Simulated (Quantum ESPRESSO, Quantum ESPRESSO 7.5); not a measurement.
**1T-PtTe2, 2 layers, AA stacking: a series in the field along the normal**

Aim: how the results for 1T-PtTe2, 2 layers, AA stacking change with the field along the normal.

Calculated with Quantum ESPRESSO 7.5; plane-wave DFT, PBE, GBRV ultrasoft pseudopotentials (geometry by pw.x at PBE-D3(BJ), GBRV ultrasoft).

## 1. The starting structure

The cell holds 6 atoms: 4 Te and 2 Pt. Cell: a = 4.020 Å, b = 4.020 Å, c = 25.097 Å, α = 90.0°, β = 90.0°, γ = 120.0°. It derives from PtTe2. Vacuum lies along c.

Set-up: Cell and atoms are relaxed without a field with a D3(BJ) correction and then held. Sawtooth field with dipole correction, 17 Å of vacuum in the starting cell, Fermi-Dirac smearing of 0.002 Ry; bands along a path at each field.

Members -0.05, 0.1, -0.1, 0.2, -0.2, 0.3 and -0.3 took the same steps and show in the table alone.

## 2. Variable-cell relaxation of the reference

What the set-up leaves free in this member is relaxed.

The input, ref.relax.in:

```
&control
  prefix = 'ref.relax'
  outdir = './out'
  pseudo_dir = './pseudo'
  nstep = 80
  forc_conv_thr = 0.0004
  calculation = 'vc-relax'
  etot_conv_thr = 1e-06
/
&system
  ibrav = 0
  nat = 6
  ntyp = 2
  ecutwfc = 50
  ecutrho = 250
  vdw_corr = 'grimme-d3'
  dftd3_version = 4
  occupations = 'smearing'
  smearing = 'fd'
  degauss = 0.004
/
&electrons
  conv_thr = 1e-09
  mixing_beta = 0.4
  electron_maxstep = 120
  mixing_mode = 'plain'
/
&ions
/
&cell
  cell_dofree = '2Dxy'
  press_conv_thr = 0.3
/
ATOMIC_SPECIES
  Te  127.6000  te_pbe_v1.uspp.F.UPF
  Pt  195.0840  pt_pbe_v1.4.uspp.F.UPF
CELL_PARAMETERS angstrom
  4.02000000000000 0.00000000000000 0.00000000000000
  -2.01000000000000 3.48142212321344 0.00000000000000
  0.00000000000000 0.00000000000000 25.09665355115104
ATOMIC_POSITIONS crystal
  Te  0.666666666700 0.333333333300 0.338690574131
  Pt  0.000000000000 0.000000000000 0.387468527147
  Te  0.333333333300 0.666666666700 0.436246480164
  Te  0.666666666700 0.333333333300 0.563753519836
  Pt  0.000000000000 0.000000000000 0.612531472853
  Te  0.333333333300 0.666666666700 0.661309425869
K_POINTS automatic
  12 12 1 0 0 0
```

On the command line:

```
> OMP_NUM_THREADS=1 mpirun -n 4 pw.x -nk 4 -in ref.relax.in > ref.relax.out
```

What it wrote:

```text
Program PWSCF v.7.5 starts
[citation notice left out]

     Parallel version (MPI & OpenMP), running on       4 processor cores
     Number of MPI processes:                 4
     Threads/MPI process:                     1

     MPI processes distributed on     1 nodes
[...]
Current dimensions of program PWSCF are:
     Max number of different atomic species (ntypx) = 10
     Max number of k-points (npk) =  40000
     Max angular momentum in pseudopotentials (lmaxx) =  4
     Message from routine setup:
     using ibrav=0 with symmetry is DISCOURAGED, use correct ibrav instead

     K-points division:     npool     =       4
     Subspace diagonalization in iterative solution of the eigenvalue problem:
     a serial algorithm will be used

     G-vector sticks info
     --------------------
     sticks:   dense  smooth     PW     G-vecs:    dense   smooth      PW
     Sum        1003     805    235               158093   113085   17725

     Using Slab Decomposition

     bravais-lattice index     =            0
     lattice parameter (alat)  =       7.5967  a.u.
     unit-cell volume          =    2370.2555 (a.u.)^3
     number of atoms/cell      =            6
     number of atomic types    =            2
     number of electrons       =        56.00
     number of Kohn-Sham states=           34
     kinetic-energy cutoff     =      50.0000  Ry
     charge density cutoff     =     250.0000  Ry
     scf convergence threshold =      1.0E-09
     mixing beta               =       0.4000
     number of iterations used =            8  plain     mixing
     energy convergence thresh.=      1.0E-06
     force convergence thresh. =      4.0E-04
     press convergence thresh. =      3.0E-01
     Exchange-correlation=  SLA  PW   PBX  PBC
                           (   1   4   3   4   0   0   0)
     nstep                     =           80

     celldm(1)=   7.596699  celldm(2)=   0.000000  celldm(3)=   0.000000
     celldm(4)=   0.000000  celldm(5)=   0.000000  celldm(6)=   0.000000

     crystal axes: (cart. coord. in units of alat)
               a(1) = (   1.000000   0.000000   0.000000 )
               a(2) = (  -0.500000   0.866025   0.000000 )
               a(3) = (   0.000000   0.000000   6.242949 )

     reciprocal axes: (cart. coord. in units 2 pi/alat)
               b(1) = (  1.000000  0.577350 -0.000000 )
               b(2) = (  0.000000  1.154701  0.000000 )
               b(3) = (  0.000000 -0.000000  0.160181 )

     PseudoPot. # 1 for Te read from file:
     ./pseudo/te_pbe_v1.uspp.F.UPF
     Pseudo is Ultrasoft + core correction, Zval =  6.0
     Generated by new atomic code, or converted to UPF format
     Using radial grid of  891 points,  5 beta functions with:
                l(1) =   0
                l(2) =   0
                l(3) =   1
                l(4) =   1
                l(5) =   2
     Q(r) pseudized with  6 coefficients,  rinner =    1.800   1.800   1.800
                                                       1.800   1.800

     PseudoPot. # 2 for Pt read from file:
     ./pseudo/pt_pbe_v1.4.uspp.F.UPF
     Pseudo is Ultrasoft + core correction, Zval = 16.0
     Generated by new atomic code, or converted to UPF format
     Using radial grid of  985 points,  6 beta functions with:
                l(1) =   0
                l(2) =   0
                l(3) =   1
                l(4) =   1
                l(5) =   2
                l(6) =   2
     Q(r) pseudized with  8 coefficients,  rinner =    1.300   1.300   1.300
                                                       1.300   1.300

     atomic species   valence    mass     pseudopotential
     Te                6.00   127.60000     Te( 1.00)
     Pt               16.00   195.08400     Pt( 1.00)

     12 Sym. Ops., with inversion, found

   Cartesian axes

     site n.     atom                  positions (alat units)
         1        Te     tau(   1) = (   0.5000000   0.2886751   2.1144279  )
         2        Pt     tau(   2) = (   0.0000000   0.0000000   2.4189461  )
         3        Te     tau(   3) = (  -0.0000000   0.5773503   2.7234644  )
         4        Te     tau(   4) = (   0.5000000   0.2886751   3.5194843  )
         5        Pt     tau(   5) = (   0.0000000   0.0000000   3.8240025  )
         6        Te     tau(   6) = (  -0.0000000   0.5773503   4.1285208  )

     --------------------------------------------
     DFT-D3 Dispersion Correction (3-body terms):
     --------------------------------------------
       Reference C6 values for interpolation:

         atom   Coordination number   C6
         Te         0.000           851.07
         Te         0.981           850.20
         Te         1.964           837.16
         Pt         0.000           782.29
         Pt         1.919           692.72
         Pt         6.667           673.75

       Values used:

         atom   Coordination number  R0_AB[au]  C6      C8
         Te         4.375            3.676    837.16  84978.05
         Pt         5.881            3.168    673.75  70061.90
         Te         4.573            3.676    837.16  84978.05
         Te         4.573            3.676    837.16  84978.05
         Pt         5.881            3.168    673.75  70061.90
         Te         4.375            3.676    837.16  84978.05

         Molecular C6 ( Ry / a.u.^6 ) =     28072.52

     number of k points=    19  Fermi-Dirac smearing, width (Ry)=  0.0040
                       cart. coord. in units 2pi/alat
        k(    1) = (   0.0000000   0.0000000   0.0000000), wk =   0.0138889
        k(    2) = (   0.0000000   0.0962250   0.0000000), wk =   0.0833333
        k(    3) = (   0.0000000   0.1924501   0.0000000), wk =   0.0833333
        k(    4) = (   0.0000000   0.2886751   0.0000000), wk =   0.0833333
        k(    5) = (   0.0000000   0.3849002   0.0000000), wk =   0.0833333
        k(    6) = (   0.0000000   0.4811252   0.0000000), wk =   0.0833333
        k(    7) = (   0.0000000  -0.5773503   0.0000000), wk =   0.0416667
        k(    8) = (   0.0833333   0.1443376   0.0000000), wk =   0.0833333
        k(    9) = (   0.0833333   0.2405626   0.0000000), wk =   0.1666667
        k(   10) = (   0.0833333   0.3367877   0.0000000), wk =   0.1666667
[...]
k(   19) = (   0.3333333   0.5773503   0.0000000), wk =   0.0277778

     Dense  grid:   158093 G-vectors     FFT dimensions: (  40,  40, 240)

     Smooth grid:   113085 G-vectors     FFT dimensions: (  36,  36, 216)

     Estimated max dynamical RAM per process >     286.84 MB

     Estimated total dynamical RAM >       1.01 GB
[...]
atom    1 type  1   force =     0.00000000    0.00000000   -0.02275314
     atom    2 type  2   force =     0.00000000    0.00000000    0.00613186
     atom    3 type  1   force =     0.00000000   -0.00000000    0.03019603
     atom    4 type  1   force =    -0.00000000   -0.00000000   -0.03019603
     atom    5 type  2   force =    -0.00000000    0.00000000   -0.00613186
     atom    6 type  1   force =     0.00000000    0.00000000    0.02275314

     Total force =     0.054168     Total SCF correction =     0.000044

     Computing stress (Cartesian axis) and pressure

     negative rho (up, down):  3.451E-01 0.000E+00
          total   stress  (Ry/bohr**3)                   (kbar)     P=        2.50
   0.00000170  -0.00000000   0.00000000            0.25       -0.00        0.00
  -0.00000000   0.00000170   0.00000000           -0.00        0.25        0.00
  -0.00000000  -0.00000000   0.00004752           -0.00       -0.00        6.99

     Energy error            =      1.6E-02 Ry
     Gradient error          =      3.0E-02 Ry/Bohr
     Cell gradient error     =      2.5E-01 kbar

     number of scf cycles    =   3
     number of bfgs steps    =   2

     enthalpy           old  =    -527.6857283528 Ry
     enthalpy           new  =    -527.7020234246 Ry

     CASE: enthalpy          _new < enthalpy          _old

     new trust radius        =       0.0865417294 bohr
     new conv_thr            =       0.0000000008 Ry

     new unit-cell volume =   2440.61250 a.u.^3 (   361.66146 Ang^3 )
     density =      4.13488 g/cm^3

CELL_PARAMETERS (angstrom)
   4.079227171  -0.000000000   0.000000000
  -2.039613585   3.532714358   0.000000000
   0.000000000   0.000000000  25.096653551

ATOMIC_POSITIONS (crystal)
Te               0.6666666667        0.3333333333        0.3335651796
Pt               0.0000000000        0.0000000000        0.3882949505
Te               0.3333333333        0.6666666667        0.4418722435
Te               0.6666666667        0.3333333333        0.5581277565
Pt              -0.0000000000        0.0000000000        0.6117050495
Te               0.3333333333        0.6666666667        0.6664348204

[...]
NEW-OLD atomic charge density approx. for the potential
     New effective cutoffs (rho, wfc):  249.44   49.97

     negative rho (up, down):  3.476E-01 0.000E+00

     total cpu time spent up to now is      166.2 secs

     per-process dynamical memory:   162.8 Mb

[...]
!    total energy              =    -527.70723750 Ry
[...]
Total force =     0.018512     Total SCF correction =     0.000031
[...]
number of bfgs steps    =   3
[...]
new trust radius        =       0.0380354382 bohr
[...]
!    total energy              =    -527.70856437 Ry
[...]
Total force =     0.011991     Total SCF correction =     0.000037
[...]
number of bfgs steps    =   4
[...]
new trust radius        =       0.0418389821 bohr
[...]
!    total energy              =    -527.71015850 Ry
[...]
Total force =     0.011636     Total SCF correction =     0.000009
[...]
number of bfgs steps    =   5
[...]
new trust radius        =       0.0627584731 bohr
[...]
!    total energy              =    -527.71830700 Ry
[...]
Total force =     0.013886     Total SCF correction =     0.000075
[...]
number of bfgs steps    =  15
[...]
new trust radius        =       0.1083756071 bohr
[...]
Self-consistent Calculation

     iteration #  1     ecut=    50.00 Ry     beta= 0.40
     Davidson diagonalization with overlap
     ethr =  1.00E-06,  avg # of iterations = 11.2

     negative rho (up, down):  3.611E-01 0.000E+00

     total cpu time spent up to now is      825.1 secs

     total energy              =    -527.71018814 Ry
     estimated scf accuracy    <       0.01937819 Ry

[...]
iteration # 11     ecut=    50.00 Ry     beta= 0.40
[...]
negative rho (up, down):  3.610E-01 0.000E+00

[...]
End of self-consistent calculation

          k = 0.0000 0.0000 0.0000 ( 14225 PWs)   bands (ev):

   -51.3841 -51.3841 -51.3841 -51.3841 -51.3241 -51.3240 -11.7702 -11.1022
    -9.7751  -8.8874  -4.1116  -3.5085  -3.5085  -3.4545  -3.4545  -2.8742
    -1.6751  -1.6751  -1.6509  -1.6509  -0.5228  -0.0837   0.5072   1.1550
     1.1550   1.6069   1.6069   2.4648   3.4461   3.4461   4.1379   4.1379
     5.1274   5.4877

          k = 0.0000 0.0962 0.0000 ( 14207 PWs)   bands (ev):

   -51.3844 -51.3844 -51.3841 -51.3841 -51.3240 -51.3240 -11.6972 -11.0293
    -9.7514  -8.9044  -4.0859  -3.5334  -3.4759  -3.4577  -3.4131  -2.7926
    -1.7595  -1.7210  -1.7100  -1.6813  -0.6052  -0.3144   0.5944   0.9135
     1.0833   1.3334   1.5671   2.5515   3.1627   3.3165   3.6298   4.0822
     5.5670   5.6847

          k = 0.0000 0.1923 0.0000 ( 14205 PWs)   bands (ev):

   -51.3852 -51.3852 -51.3843 -51.3843 -51.3239 -51.3239 -11.4842 -10.8185
    -9.6860  -8.9565  -4.0559  -3.5574  -3.3881  -3.3844  -3.3015  -2.6476
    -2.0830  -1.9198  -1.8183  -1.7467  -0.9305  -0.7580   0.4936   0.7495
     0.8425   1.1706   1.3869   1.7048   2.7649   3.1067   3.4819   3.9848
     5.7057   5.9965

          k = 0.0000 0.2885 0.0000 ( 14159 PWs)   bands (ev):

   -51.3862 -51.3862 -51.3846 -51.3846 -51.3237 -51.3237 -11.1511 -10.4965
    -9.5957  -9.0455  -4.0720  -3.6013  -3.2811  -3.1584  -3.1574  -2.8962
    -2.5000  -2.1171  -1.8759  -1.7750  -1.2082  -1.0382   0.0091   0.4328
     0.5206   0.6521   0.9990   1.6019   2.1578   2.9981   3.4830   3.9752
     5.4119   5.9773

          k = 0.0000 0.3846 0.0000 ( 14163 PWs)   bands (ev):

   -51.3873 -51.3873 -51.3849 -51.3849 -51.3235 -51.3235 -10.7394 -10.1186
    -9.5074  -9.1723  -4.2509  -3.8927  -3.4185  -3.2075  -3.0440  -2.8484
    -2.6061  -2.0187  -1.7979  -1.6813  -1.3192  -1.0995  -0.6484  -0.1544
    -0.0719   0.1922   0.4752   1.3153   2.4125   2.9784   3.3412   4.0439
     5.3736   5.4960

          k = 0.0000 0.4808 0.0000 ( 14114 PWs)   bands (ev):

   -51.3881 -51.3881 -51.3850 -51.3850 -51.3234 -51.3234 -10.3304  -9.7832
    -9.4590  -9.3262  -4.6751  -4.3451  -3.4488  -3.1855  -2.9921  -2.5876
    -2.3926  -1.9607  -1.5524  -1.4518  -1.3411  -1.1533  -0.9599  -0.7874
    -0.5849  -0.2784  -0.0418   0.9170   2.6739   2.9864   3.4875   4.1159
     5.1139   5.4302

[...]
the Fermi energy is     2.1461 ev

!    total energy              =    -527.71881972 Ry
     estimated scf accuracy    <          9.7E-11 Ry
     smearing contrib. (-TS)   =      -0.00158623 Ry
     internal energy E=F+TS    =    -527.71723348 Ry

     The total energy is F=E-TS. E is the sum of the following terms:
     one-electron contribution =   -2549.70081462 Ry
     hartree contribution      =    1286.42686862 Ry
     xc contribution           =    -171.66324915 Ry
     ewald contribution        =     907.40863414 Ry
     DFT-D3 Dispersion         =      -0.18867249 Ry

     convergence has been achieved in  11 iterations

     negative rho (up, down):  3.610E-01 0.000E+00

     Forces acting on atoms (cartesian axes, Ry/au):

     atom    1 type  1   force =     0.00000000    0.00000000   -0.00299407
     atom    2 type  2   force =     0.00000000    0.00000000   -0.00243029
     atom    3 type  1   force =     0.00000000    0.00000000    0.00487107
     atom    4 type  1   force =     0.00000000    0.00000000   -0.00487107
     atom    5 type  2   force =     0.00000000    0.00000000    0.00243029
     atom    6 type  1   force =    -0.00000000   -0.00000000    0.00299407

     Total force =     0.008786     Total SCF correction =     0.000081

     Computing stress (Cartesian axis)
```

The job ended after 19 min (4 MPI ranks of Arm Neoverse V2, shared host; peak memory 1.2 GiB; 75 min of CPU time).

The steps of the relaxation:

```tsv
step	energy less that of the first step (eV)	largest force (eV/Å)	volume (Å³)
1	0.0000	2.2070	351.24
2	-0.4193	1.4396	356.30
3	-0.6410	0.7764	360.15
4	-0.7119	0.3040	361.66
5	-0.7300	0.1696	360.65
6	-0.7517	0.1643	358.36
7	-0.7814	0.2398	353.81
8	-0.8042	0.2386	347.02
9	-0.8086	0.1714	345.42
10	-0.8118	0.0947	344.90
11	-0.8146	0.1368	344.96
12	-0.8184	0.1748	345.15
13	-0.8245	0.2111	345.49
14	-0.8340	0.2425	346.08
15	-0.8474	0.2584	347.10
16	-0.8625	0.2298	348.96
17	-0.8695	0.1252	351.73
18	-0.8711	0.0867	352.26
19	-0.8720	0.0230	352.24
20	-0.8721	0.0017	352.10
21	-0.8721	0.0009	352.08
22	-0.8722	0.0013	352.08
```

```tsv
cell as run	before	after	change
a (Å)	4.020	4.025	+0.1 %
b (Å)	4.020	4.025	+0.1 %
```

The atoms that moved most (Å, along periodic axes as changes of fractional coordinates times the final cell, across vacuum about the mean position):

```tsv
atom	dx	dy	dz	length
Te3	0.000	0.000	0.394	0.394
Te4	0.000	0.000	-0.394	0.394
Pt2	0.000	0.000	0.251	0.251
Pt5	0.000	0.000	-0.251	0.251
Te6	0.000	0.000	-0.059	0.059
Te1	0.000	0.000	0.059	0.059
```

The relaxed structure:

```xyz
6
Lattice="4.0249 0.0000 0.0000 -2.0124 3.4856 0.0000 0.0000 0.0000 25.0967" Properties=species:S:1:pos:R:3
Te    2.0124    1.1619    8.5590
Pt    0.0000    0.0000    9.9756
Te    0.0000    2.3238   11.3420
Te    2.0124    1.1619   13.7547
Pt    0.0000    0.0000   15.1210
Te    0.0000    2.3238   16.5377
```

 The last row is no step: it is a fresh SCF in the final cell with a new plane-wave basis, -0 meV from the row before.

Read from the output:

```
free energy             : -7179.9830 eV
energy at zero smearing : -7179.9721 eV
Fermi energy            : 2.124 eV
```

(Part 1 of 4 ends here.)

[Logs are printed without paths, hosts, clocks, repeated set-up lines and the standing remarks that a program may print on its own settings, such as how far it seeks lower states.]

[Hosts, paths, dates, database ids (printed as entryN), source tags and the programs' standing remarks are cut or masked in the printed files.]

[Maps of the electrostatic potential energy from the unnamed code leave out the sawtooth potential of an applied field or a dipole correction, so their vacuum need not be flat; planar profiles and work functions include it.]
